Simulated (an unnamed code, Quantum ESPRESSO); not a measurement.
# Conductance against width: MgO(001) barriers between Pt(100) leads, part 3 of 4

Wanted: T at the Fermi level along a series, and its decay constant, for MgO(001) barriers between Pt(100) leads.

Quantum ESPRESSO 7.5; plane-wave DFT, PBE, GBRV ultrasoft pseudopotentials; cross-check by the unnamed code with PAW datasets.

So far. Step 2 (Ground state, 1 layer): The run needed 25 iterations to bring the estimated error under 1e-07 Ry; the largest force on any atom, held or free, is 1.28 eV/Å. Step 3 (Transmission with pwcond.x, 1 layer): The run is unpolarised; a magnetic state was not tried, may lie lower and would change T.

## (4) Cross-check with the unnamed code, 1 layer

A second code with its own PAW datasets, on the same atoms.

Level of this step: plane-wave DFT, PBE, unnamed-code PAW (unnamed code).

The input, input.yaml:

```yaml
crystal:
  lattice:
    - [2.8072139213, 0.0, 0.0]
    - [0.0, 2.8072139213, 0.0]
    - [0.0, 0.0, 36.16]
  atoms:
    - { symbol: Pt, position: [0.0, 0.0, 0.0] }
    - { symbol: Pt, position: [0.5, 0.5, 0.0548949115] }
    - { symbol: Pt, position: [0.0, 0.0, 0.109789823] }
    - { symbol: Pt, position: [0.5, 0.5, 0.1646847345] }
    - { symbol: Pt, position: [0.0, 0.0, 0.219579646] }
    - { symbol: Pt, position: [0.5, 0.5, 0.2744745575] }
    - { symbol: Pt, position: [0.0, 0.0, 0.329369469] }
    - { symbol: Pt, position: [0.5, 0.5, 0.3842643805] }
    - { symbol: O, position: [0.5, 0.5, 0.4451050885] }
    - { symbol: Mg, position: [0.0, 0.0, 0.4451050885] }
    - { symbol: Pt, position: [0.5, 0.5, 0.5059457965] }
    - { symbol: Pt, position: [0.0, 0.0, 0.560840708] }
    - { symbol: Pt, position: [0.5, 0.5, 0.6157356195] }
    - { symbol: Pt, position: [0.0, 0.0, 0.670630531] }
    - { symbol: Pt, position: [0.5, 0.5, 0.7255254425] }
    - { symbol: Pt, position: [0.0, 0.0, 0.780420354] }
    - { symbol: Pt, position: [0.5, 0.5, 0.8353152655] }
    - { symbol: Pt, position: [0.0, 0.0, 0.890210177] }
    - { symbol: Pt, position: [0.5, 0.5, 0.9451050885] }
kpoints:
  mp_grid: { grid: [8, 8, 1] }
hamiltonian:
  xc: pbe
scf:
  occupations: { method: fermi_dirac, width: 0.1 }
  convergence: { dr2_threshold: 1.0e-08 }
output:
  transmission: { leads: [[0, 2]], e_range: [-0.4, 0.4], de: 0.4, kmesh: [8, 8] }
  write_potential: true
  write_density: true
  volumetric_format: npy
  elf: true
```

Launch:

```
dft run input.yaml --threads 4 --pin off --max-ram 8192MiB --backend cpu --events-out ev --progress --plain --runs-dir out
```

Numbers of over 12 decimals in the logs are rounded to 6 here.

Log:

```text
Engine: dft, aarch64-unknown-linux-gnu
Pseudopotentials: kind: paw
Pseudopotential: Pt, paw, valence charge 18, recommended cutoff 420 eV (normal), Pt.paw
Pseudopotential: O, paw, valence charge 6, recommended cutoff 420 eV (normal), O.paw
Pseudopotential: Mg, paw, valence charge 10, recommended cutoff 420 eV (normal), Mg.paw
Functional definition: PBE
  parameter kappa = 0.804
  parameter beta = 0.066725
  exchange = pbe_x(kappa = kappa, mu = beta*pi^2/3)
  correlation = pbe_c(beta = beta)
Crystal: 19 atoms, lattice volume = 284.957 Å³
Basis set: ecut = 420 eV, 5645 PW (Γ)
Bands: 194, of which v1, the nominal top of the filled ones, is band 161 counted from 1 (160 counted from 0)
Symmetry: 16 space group operations
Space group: P4/mmm (ITA 123), of the structure as read, at distance tolerance 6.6e-5 Å
k-points: 15 of 64
Non-local potential: Pt, projectors of the file, l = 0: 3, l = 1: 2, l = 2: 2, l = 3: 1
Non-local potential: O, projectors of the file, l = 0: 2, l = 1: 2, l = 2: 1
Non-local potential: Mg, projectors of the file, l = 0: 3, l = 1: 2, l = 2: 1
PAW form: soft (Blöchl's): semilocal exchange-correlation on the pseudo side does not see the compensation charge
PAW one-centre angular grid: Pt, 590 points (default); XC on 64 Gauss nodes
PAW one-centre angular grid: O, 110 points (default); XC on 64 Gauss nodes
PAW one-centre angular grid: Mg, 110 points (default); XC on 64 Gauss nodes
Initial density: superposition of atomic densities (neutral atoms: chi_scale 0, normalization atom), corrected by the library's trained network
Initial wavefunctions: pseudopotential atomic-orbital guess
Functional: x = pbe(κ = 0.804, μ = 0.219515), c = pbe(β = 0.066725)
SCF iter   1: F=—  HF=-215383.697071 eV  |F-HF|=—  |Δ(HF+E_count)|=         —  Δρ=9.22e-3  dr2=9.53e0  ethr=1.77e-3  ⟨swp⟩=5.0  Hψ=9734  notcnv=0  defer=131
preconditioner: auto → Kerker (q_TF=auto, 2.784 Å⁻¹)  [metal: Δε(μ)=0.004 eV  Ē_g=8.755 eV  σ=0.100 eV  W_gap=0.01  n_scr=108 (ndim 8)  ℏωp=29.3 eV  f_vac=0.000  D(μ)=31.71/eV (n_scr^D=390)]
SCF iter   2: F=—  HF=-215383.680241 eV  |F-HF|=—  |Δ(HF+E_count)|=   1.68e-2  Δρ=4.67e-3  dr2=3.32e0  ethr=1.77e-3  ⟨swp⟩=1.1  Hψ=3363  notcnv=0  defer=130
SCF iter   3: F=—  HF=-215383.665903 eV  |F-HF|=—  |Δ(HF+E_count)|=   1.43e-2  Δρ=9.12e-4  dr2=2.61e-1  ethr=1.03e-3  ⟨swp⟩=1.0  Hψ=2684  notcnv=0  defer=146
SCF iter   4: F=—  HF=-215383.663041 eV  |F-HF|=—  |Δ(HF+E_count)|=   2.86e-3  Δρ=3.51e-4  dr2=1.11e-2  ethr=8.11e-5  ⟨swp⟩=1.0  Hψ=2684  notcnv=0  defer=148
SCF iter   5: F=—  HF=-215383.662694 eV  |F-HF|=—  |Δ(HF+E_count)|=   3.47e-4  Δρ=1.72e-4  dr2=1.57e-3  ethr=3.45e-6  ⟨swp⟩=1.5  Hψ=2691  notcnv=0  defer=148
SCF iter   6: F=—  HF=-215383.662550 eV  |F-HF|=—  |Δ(HF+E_count)|=   1.44e-4  Δρ=8.30e-5  dr2=8.74e-5  ethr=4.88e-7  ⟨swp⟩=1.7  Hψ=3317  notcnv=0  defer=148
SCF iter   7: F=—  HF=-215383.662490 eV  |F-HF|=—  |Δ(HF+E_count)|=   6.06e-5  Δρ=3.70e-5  dr2=1.54e-5  ethr=2.72e-8  ⟨swp⟩=2.0  Hψ=5048  notcnv=0  defer=156
SCF iter   8: F=—  HF=-215383.662670 eV  |F-HF|=—  |Δ(HF+E_count)|=   1.80e-4  Δρ=1.20e-5  dr2=1.15e-6  ethr=4.79e-9  ⟨swp⟩=2.0  Hψ=4534  notcnv=0  defer=166
SCF iter   9: F=—  HF=-215383.662670 eV  |F-HF|=—  |Δ(HF+E_count)|=   1.80e-8  Δρ=3.49e-6  dr2=1.36e-7  ethr=3.57e-10  ⟨swp⟩=2.0  Hψ=3647  notcnv=0  defer=166
SCF iter  10: F=—  HF=-215383.662670 eV  |F-HF|=—  |Δ(HF+E_count)|=  1.75e-10  Δρ=9.52e-7  dr2=4.95e-8  ethr=4.22e-11  ⟨swp⟩=1.6  Hψ=2718  notcnv=0  defer=166
SCF iter  11: F=-215383.662670 eV  HF=-215383.662670 eV  |F-HF|=8.15e-10  |Δ(HF+E_count)|=  8.73e-11  Δρ=3.61e-7  dr2=1.09e-9  ethr=3.11e-12  ⟨swp⟩=6.7  Hψ=8339  notcnv=0
SCF 1 converged in 11 iterations: F = -215383.662670 eV  dr2 = 1.09e-9
  greatest PAW one-centre occupation: 1.000 electrons in one spin orbital (limit 2), on the Pt atom at site 12 (counted from 0), in its partial waves of l = 0
transmission: 102 of 1005 steps passed
transmission: 201 of 1005 steps passed
[...]
transmission: 1005 of 1005 steps passed
SCF converged after 11 iterations
Free energy (F): -215383.662670 eV
Harris-Foulkes:  -215383.662670 eV  (|F-HF|=8.15e-10)
Internal energy: -215382.672399 eV  (E = F + TS)
E sigma→0 (E₀):  -215383.167534 eV
Entropy (-TS):   -0.990271 eV (-52.120 meV/atom)
Fermi energy:    21.487456 eV
--- Per-component energies (eV) ---
  E_band       = -2829.763562
  E_kinetic    = 11088.669554
  E_local      = -29416.102248  (includes V_loc(G=0)·N_el)
  E_nonlocal   = 3540.784168
  E_hartree    = 11100.132311
  E_xc         = -4552.822115
  E_vxc        = -5279.604400  (∫ρ·V_xc dr)
  E_paw        = -161166.569189  (= ΣΔE_a)
  E_vpaw       = -4963.780418  (= ΣTr[D̂ρ^β])
  E_aug_tail   = 0.005835  (compensation charges beyond the density's cutoff)
  E_ewald      = -45976.770716
  E_smearing   = -0.990271  (= −TS)
  E_closure    = -0.000000  (closes the sum)
  Σ components = -215383.662670   (vs F -215383.662670, Δ=0.00e0)
--- Band table (eV; the first three rows and the last of 15) ---
  k-point 0: bands = [... 157 lower, 20.9329, 20.9329, 21.0076, 21.1353, 21.2521, 21.3386, 21.3386, 21.3510, ... 29 higher]
  k-point 1: bands = [... 157 lower, 20.6974, 20.8303, 20.8945, 21.0485, 21.0573, 21.0709, 21.1028, 21.1736, ... 29 higher]
  k-point 2: bands = [... 157 lower, 20.6945, 20.9932, 20.9962, 21.0341, 21.1162, 21.3606, 21.3710, 21.4533, ... 29 higher]
  k-point 14: bands = [... 157 lower, 22.0369, 22.1877, 22.1882, 22.3138, 23.5750, 23.5750, 23.9309, 23.9309, ... 29 higher]
--- Transmission ---
  basis      : 69 plane waves across, 67 finite elements along
  points     : 15, standing for a mesh of 8 x 8
  energies   : 3 from -0.400000 to 0.400000 eV about the Fermi level, 0.400000 eV apart; the leads are filled to 0.000000 eV, and channels, transmission and decay are at 0.000000 eV
  crystal 0  : Pt2, at the sites [0, 2], period 3.9700 Å, over 33.74 Å; its Hamiltonian steps by up to 1.9 meV
    offset         : up to 0.0000 Å between an atom of the period and one for which it stands
    channels       : 2.375000e0 a spin
    conductance    : none, the energies end too early or step too widely for 300 K: set another output.transmission.e_range or a lower de, or, where they end at an eighth of basis.ecutwfc, a higher one
    slowest decay  : 0.0714 /Å at (0.5000, 0.3750)
  junction   : crystal 0 to crystal 0, -1.69 to 30.50 Å
    transmission   : 9.422663e-1 a spin
    conductance    : none, the energies end too early or step too widely for 300 K: set another output.transmission.e_range or a lower de, or, where they end at an eighth of basis.ecutwfc, a higher one
```

The job ended after 20 s (4 threads of Arm Neoverse V2, shared host; peak memory 1.5 GiB; 75 s of CPU time).

This step gave:

- free energy: -215383.6627 eV
- energy at zero smearing: -215383.1675 eV
- smearing term TS: 0.9903 eV
- Fermi energy: 21.49 eV
- symmetry operations: 16
- transmission at the Fermi level, one spin: 0.9423
- step of the lead's Hamiltonian over a period: 1.9 meV

Per spin; mean over the k mesh across the current. Transmission, zone mean against energy, zero at the Fermi level:

```csv
energy (eV),"transmission, zone mean"
-0.400,0.962
0.000,0.942
0.400,0.580
```

Per spin; mean over the k mesh across the current. The open channels, zone mean by energy, zero at the Fermi level:

```csv
energy (eV),"open channels, zone mean"
-0.400,2.75
0.000,2.38
0.400,1.08
```

Valence density in the ca plane at fractional y = 0.500, with atoms of Pt and O within 0.2 Å of it. It is the smooth field of the valence electrons, not physical close to the nuclei.

Values in units of 1e0 e/Å³, 5 rows by 16 columns, each cell a mean:
```
0.3 0.3 0.6 0.6 0.3 0.3 0.6 0.6 0.2 0.3 0.3 0.8 0.3 0.3 0.4 0.8
0.3 0.2 3.5 4.0 0.3 0.2 3.7 3.9 1.0 2.4 1.3 5.9 0.7 0.2 1.4 5.8
0.3 0.2 5.8 6.6 0.3 0.2 6.0 6.2 1.8 4.4 2.2 9.4 1.1 0.2 2.4 9.3
0.3 0.2 2.1 2.4 0.3 0.3 2.2 2.3 0.6 1.3 0.8 3.5 0.5 0.2 0.9 3.5
0.3 0.3 0.4 0.4 0.3 0.3 0.4 0.4 0.2 0.2 0.2 0.4 0.3 0.3 0.3 0.4
```
Columns run along c (16.0 Å, from fractional 0.19 to 0.64 of the cell), rows up along a (2.8 Å). Atoms in or near the plane, at fractional coordinates: Pt at (0.27, 0.50), Pt at (0.38, 0.50), O at (0.45, 0.50), Pt at (0.51, 0.50), Pt at (0.62, 0.50).

ELF in the ca plane at fractional y = 0.500, with atoms of Pt and O within 0.2 Å of it. It is the smooth field of the valence electrons, not physical close to the nuclei.

Ten even steps from '0' (0.09) to '9' (0.83), each cell a mean:
```
22222222222221122221012201222211222222222222
11223542211112244431279731244422111122454221
01246774211112477741499961367742110124676421
01257776310012577751574762477752100125777631
01257775210012477741587861477752100125777521
11235653211112356531389941356532111123565321
22222322212222223321146411233221222122232222
22222222222221122321000001232211222222222222
```
Columns run along c (16.0 Å, from fractional 0.22 to 0.67 of the cell), rows up along a (2.8 Å). Atoms in or near the plane, at fractional coordinates: Pt at (0.27, 0.50), Pt at (0.38, 0.50), O at (0.45, 0.50), Pt at (0.51, 0.50), Pt at (0.62, 0.50).

The unnamed code finds T = 0.942 against pwcond's 0.960.

## (5) SCF with pw.x, 3 layers

Level of this step: plane-wave DFT, PBE, GBRV ultrasoft pseudopotentials (Quantum ESPRESSO 7.5).

System of this step: 3 layers of MgO(001) between Pt(100) leads. The cell holds 23 atoms: 17 Pt, 3 O and 3 Mg. Cell: a = 2.807 Å, b = 2.807 Å, c = 40.560 Å, α = 90.0°, β = 90.0°, γ = 90.0°. It derives from MgO. Regions: left lead, 8 atoms (8 Pt); channel, 7 atoms (3 O, 3 Mg and 1 Pt); right lead, 8 atoms (8 Pt). The structure is stacked along c, and the current runs across the ab planes.

The input, j1.scf.in:

```
&control
  prefix = 'j1.scf'
  outdir = './out'
  pseudo_dir = './pseudo'
  calculation = 'scf'
  tprnfor = .true.
/
&system
  ibrav = 0
  nat = 23
  ntyp = 3
  ecutwfc = 40
  ecutrho = 200
  occupations = 'smearing'
  smearing = 'mv'
  degauss = 0.01
/
&electrons
  conv_thr = 1e-07
  mixing_beta = 0.25
  electron_maxstep = 120
  mixing_mode = 'local-TF'
/
ATOMIC_SPECIES
  Pt  195.0840  pt_pbe_v1.4.uspp.F.UPF
  O   15.9990  o_pbe_v1.2.uspp.F.UPF
  Mg  24.3050  mg_pbe_v1.4.uspp.F.UPF
CELL_PARAMETERS angstrom
  2.80721392131059 0.00000000000000 0.00000000000000
  0.00000000000000 2.80721392131059 0.00000000000000
  0.00000000000000 0.00000000000000 40.56000000000000
ATOMIC_POSITIONS crystal
  Pt  0.000000000000 0.000000000000 0.000000000000
  Pt  0.500000000000 0.500000000000 0.048939842209
  Pt  0.000000000000 0.000000000000 0.097879684418
  Pt  0.500000000000 0.500000000000 0.146819526627
  Pt  0.000000000000 0.000000000000 0.195759368836
  Pt  0.500000000000 0.500000000000 0.244699211045
  Pt  0.000000000000 0.000000000000 0.293639053254
  Pt  0.500000000000 0.500000000000 0.342578895464
  O   0.500000000000 0.500000000000 0.396819526627
  Mg  0.000000000000 0.000000000000 0.396819526627
  O   0.000000000000 0.000000000000 0.451060157791
  Mg  0.500000000000 0.500000000000 0.451060157791
  O   0.500000000000 0.500000000000 0.505300788955
  Mg  0.000000000000 0.000000000000 0.505300788955
  Pt  0.500000000000 0.500000000000 0.559541420118
  Pt  0.000000000000 0.000000000000 0.608481262327
  Pt  0.500000000000 0.500000000000 0.657421104536
  Pt  0.000000000000 0.000000000000 0.706360946746
  Pt  0.500000000000 0.500000000000 0.755300788955
  Pt  0.000000000000 0.000000000000 0.804240631164
  Pt  0.500000000000 0.500000000000 0.853180473373
  Pt  0.000000000000 0.000000000000 0.902120315582
  Pt  0.500000000000 0.500000000000 0.951060157791
K_POINTS automatic
  8 8 1 0 0 0
```

Launch:

```
OMP_NUM_THREADS=1 mpirun -n 4 pw.x -nk 4 -in j1.scf.in > j1.scf.out
```

Log:

```text
[banner, memory and clock lines left out]
Program PWSCF v.7.5 starts
[...]
Message from routine setup:
[...]
number of electrons       =       320.00
     number of Kohn-Sham states=          192
     kinetic-energy cutoff     =      40.0000  Ry
     charge density cutoff     =     200.0000  Ry
[...]
number of k points=    15  Marzari-Vanderbilt smearing, width (Ry)=  0.0100
[...]
Dense  grid:   102733 G-vectors     FFT dimensions: (  24,  24, 360)
[...]
negative rho (up, down):  3.289E+00 0.000E+00
     Starting wfcs are  231 randomized atomic wfcs
[...]
negative rho (up, down):  3.180E+00 0.000E+00
[...]
estimated scf accuracy    <   21222.66952970 Ry
[...]
negative rho (up, down):  2.926E+00 0.000E+00
[...]
estimated scf accuracy    <   15059.09694945 Ry
[...]
negative rho (up, down):  2.992E+00 0.000E+00
[...]
estimated scf accuracy    <     615.22094281 Ry
[...]
negative rho (up, down):  3.004E+00 0.000E+00
[...]
estimated scf accuracy    <      76.78557401 Ry
[...]
negative rho (up, down):  3.112E+00 0.000E+00
[...]
estimated scf accuracy    <      62.70476168 Ry
[...]
negative rho (up, down):  3.093E+00 0.000E+00
[...]
estimated scf accuracy    <    1323.99359685 Ry
[...]
negative rho (up, down):  3.100E+00 0.000E+00
[...]
estimated scf accuracy    <    1603.39800615 Ry
[...]
negative rho (up, down):  3.021E+00 0.000E+00
[...]
estimated scf accuracy    <    1450.18583053 Ry
[...]
negative rho (up, down):  3.192E+00 0.000E+00
[...]
estimated scf accuracy    <    2496.81037226 Ry
[...]
negative rho (up, down):  3.118E+00 0.000E+00
[...]
estimated scf accuracy    <     108.91611776 Ry
[...]
negative rho (up, down):  3.094E+00 0.000E+00
[...]
estimated scf accuracy    <     881.36522786 Ry
[...]
negative rho (up, down):  3.090E+00 0.000E+00
[...]
estimated scf accuracy    <     112.51767339 Ry
[...]
negative rho (up, down):  3.035E+00 0.000E+00
[...]
estimated scf accuracy    <      64.83414276 Ry
[...]
negative rho (up, down):  3.045E+00 0.000E+00
[...]
estimated scf accuracy    <    1205.19728569 Ry
[...]
negative rho (up, down):  3.058E+00 0.000E+00
[...]
estimated scf accuracy    <     116.57972319 Ry
[...]
negative rho (up, down):  3.059E+00 0.000E+00
[...]
estimated scf accuracy    <      20.11711609 Ry
[...]
negative rho (up, down):  3.048E+00 0.000E+00
[...]
estimated scf accuracy    <       6.46885666 Ry
[...]
negative rho (up, down):  3.049E+00 0.000E+00
[...]
estimated scf accuracy    <      37.44754533 Ry
[...]
negative rho (up, down):  3.081E+00 0.000E+00
[...]
estimated scf accuracy    <      49.98475814 Ry
[...]
negative rho (up, down):  3.068E+00 0.000E+00
[...]
estimated scf accuracy    <     109.78500443 Ry
[...]
negative rho (up, down):  3.060E+00 0.000E+00
[...]
estimated scf accuracy    <      53.82563201 Ry
[...]
negative rho (up, down):  3.064E+00 0.000E+00
[...]
estimated scf accuracy    <       5.57248578 Ry
[...]
negative rho (up, down):  3.059E+00 0.000E+00
[...]
estimated scf accuracy    <      41.61814367 Ry
[...]
negative rho (up, down):  3.059E+00 0.000E+00
[...]
estimated scf accuracy    <      28.15953644 Ry
[...]
negative rho (up, down):  3.063E+00 0.000E+00
[...]
estimated scf accuracy    <      29.36093913 Ry
[...]
negative rho (up, down):  3.064E+00 0.000E+00
[...]
estimated scf accuracy    <       7.56657842 Ry
[...]
negative rho (up, down):  3.069E+00 0.000E+00
[...]
estimated scf accuracy    <       1.10073257 Ry
[...]
negative rho (up, down):  3.067E+00 0.000E+00
[...]
estimated scf accuracy    <       0.70181737 Ry
[...]
negative rho (up, down):  3.067E+00 0.000E+00
[...]
estimated scf accuracy    <       0.29239472 Ry
[...]
negative rho (up, down):  3.067E+00 0.000E+00
[...]
estimated scf accuracy    <       0.33973165 Ry
[...]
negative rho (up, down):  3.067E+00 0.000E+00
[...]
estimated scf accuracy    <       0.27259335 Ry
[...]
negative rho (up, down):  3.069E+00 0.000E+00
[...]
estimated scf accuracy    <       1.01828861 Ry
[...]
negative rho (up, down):  3.069E+00 0.000E+00
[...]
estimated scf accuracy    <       0.02656423 Ry
[...]
negative rho (up, down):  3.070E+00 0.000E+00
[...]
estimated scf accuracy    <       0.02315013 Ry
[...]
negative rho (up, down):  3.070E+00 0.000E+00
[...]
estimated scf accuracy    <       0.00465026 Ry
[...]
negative rho (up, down):  3.070E+00 0.000E+00
[...]
estimated scf accuracy    <       0.00367511 Ry
[...]
negative rho (up, down):  3.070E+00 0.000E+00
[...]
estimated scf accuracy    <       0.00051885 Ry
[...]
negative rho (up, down):  3.070E+00 0.000E+00
[...]
estimated scf accuracy    <       0.00009202 Ry
[...]
negative rho (up, down):  3.070E+00 0.000E+00
[...]
estimated scf accuracy    <       0.00002056 Ry
[...]
negative rho (up, down):  3.070E+00 0.000E+00
[...]
estimated scf accuracy    <       0.00000583 Ry
[...]
negative rho (up, down):  3.070E+00 0.000E+00
[...]
estimated scf accuracy    <       0.00000325 Ry
[...]
negative rho (up, down):  3.070E+00 0.000E+00
[...]
estimated scf accuracy    <       0.00000105 Ry
[...]
negative rho (up, down):  3.070E+00 0.000E+00
[...]
estimated scf accuracy    <       0.00000040 Ry
[...]
negative rho (up, down):  3.070E+00 0.000E+00
[...]
the Fermi energy is    19.8082 ev
!    total energy              =   -4055.20997132 Ry
     estimated scf accuracy    <       0.00000009 Ry
     smearing contrib. (-TS)   =      -0.00068976 Ry
     internal energy E=F+TS    =   -4055.20928156 Ry
[...]
one-electron contribution =    -819.01426961 Ry
     hartree contribution      =     661.36154114 Ry
     xc contribution           =   -1040.89591009 Ry
     ewald contribution        =   -2856.66064300 Ry
     convergence has been achieved in  44 iterations
     negative rho (up, down):  3.070E+00 0.000E+00
[...]
Total force =     0.133337     Total SCF correction =     0.001067
[...]
```

Read from the output:

```
free energy  : -55173.9424 eV
Fermi energy : 19.81 eV
```

## (6) Transmission with pwcond.x, 3 layers

The input, j1.cond.in:

```
&inputcond
  outdir = './out'
  prefixt = 'j1.scf'
  tran_file = 'j1.cond.dat'
  bdl = 2.8284271247
  bds = 14.4484891914
  ikind = 1
  ewind = 4.0
  epsproj = 1e-05
  nz1 = 7
  energy0 = 0.4
  denergy = -0.4
/
15
  0.00000000 0.00000000 0.01562500
  0.00000000 0.12500000 0.06250000
  0.00000000 0.25000000 0.06250000
  0.00000000 0.37500000 0.06250000
  0.00000000 0.50000000 0.03125000
  0.12500000 0.12500000 0.06250000
  0.12500000 0.25000000 0.12500000
  0.12500000 0.37500000 0.12500000
  0.12500000 0.50000000 0.06250000
  0.25000000 0.25000000 0.06250000
  0.25000000 0.37500000 0.12500000
  0.25000000 0.50000000 0.06250000
  0.37500000 0.37500000 0.06250000
  0.37500000 0.50000000 0.06250000
  0.50000000 0.50000000 0.01562500
3
```

Launch:

```
OMP_NUM_THREADS=1 mpirun -n 4 pwcond.x -in j1.cond.in > j1.cond.out
```

Log:

```text
[banner, memory and clock lines left out]
Program PWCOND v.7.5 starts

          URL

     ./out/j1.scf.save/

     IMPORTANT: XC functional enforced from input :
     Exchange-correlation= PBE
                           (   1   4   3   4   0   0   0)
     Any further DFT definition will be discarded
     Please, verify this is what you really want

     negative rho (up, down):  3.070E+00 0.000E+00
     Reading collected, re-writing distributed wavefunctions

===== INPUT FILE containing all the regions =====

     GEOMETRY:

     lattice parameter (alat)  =       5.3049  a.u.
[...]
4 -->     1     0.00000     0.00000
    4 -->     2     0.00000     0.00000
    4 -->     3     0.00000     0.00000
    4 -->     4     0.00171     0.99829
   Total T_j, R_j =    0.00171  0.99829

E-Ef(ev), T(x2 spins) =   -0.4000000   0.0061519
   T_tot     0.40000      0.28072E-01
   T_tot     0.00000      0.20153E-01
   T_tot    -0.40000      0.74169E-02

Note: The following floating-point exceptions are signalling: IEEE_UNDERFLOW_FLAG
Note: The following floating-point exceptions are signalling: IEEE_UNDERFLOW_FLAG
Note: The following floating-point exceptions are signalling: IEEE_UNDERFLOW_FLAG
Note: The following floating-point exceptions are signalling: IEEE_UNDERFLOW_FLAG
```

This step gave:

```
transmission at the Fermi level, one spin : 0.01008
conductance                               : 0.01008 G₀
```

Per spin; mean over the k mesh across the current. Table of transmission, zone mean by energy, zero at the Fermi level:

```csv
energy (eV),"transmission, zone mean"
-0.400,0.00371
0.000,0.0101
0.400,0.0140
```

The run is unpolarised; a magnetic state was not tried, may lie lower and would change T.

T goes from 0.960 to 0.0101, a factor of 95.

(Continued in part 4 of 4.)

[Logs are printed without paths, hosts, clocks, repeated set-up lines and the standing remarks that a program may print on its own settings, such as how far it seeks lower states.]

[Hosts, paths, dates, database ids (printed as entryN), source tags and the programs' standing remarks are cut or masked in the printed files.]

[Maps of the electrostatic potential energy from the unnamed code leave out the sawtooth potential of an applied field or a dipole correction, so their vacuum need not be flat; planar profiles and work functions include it.]
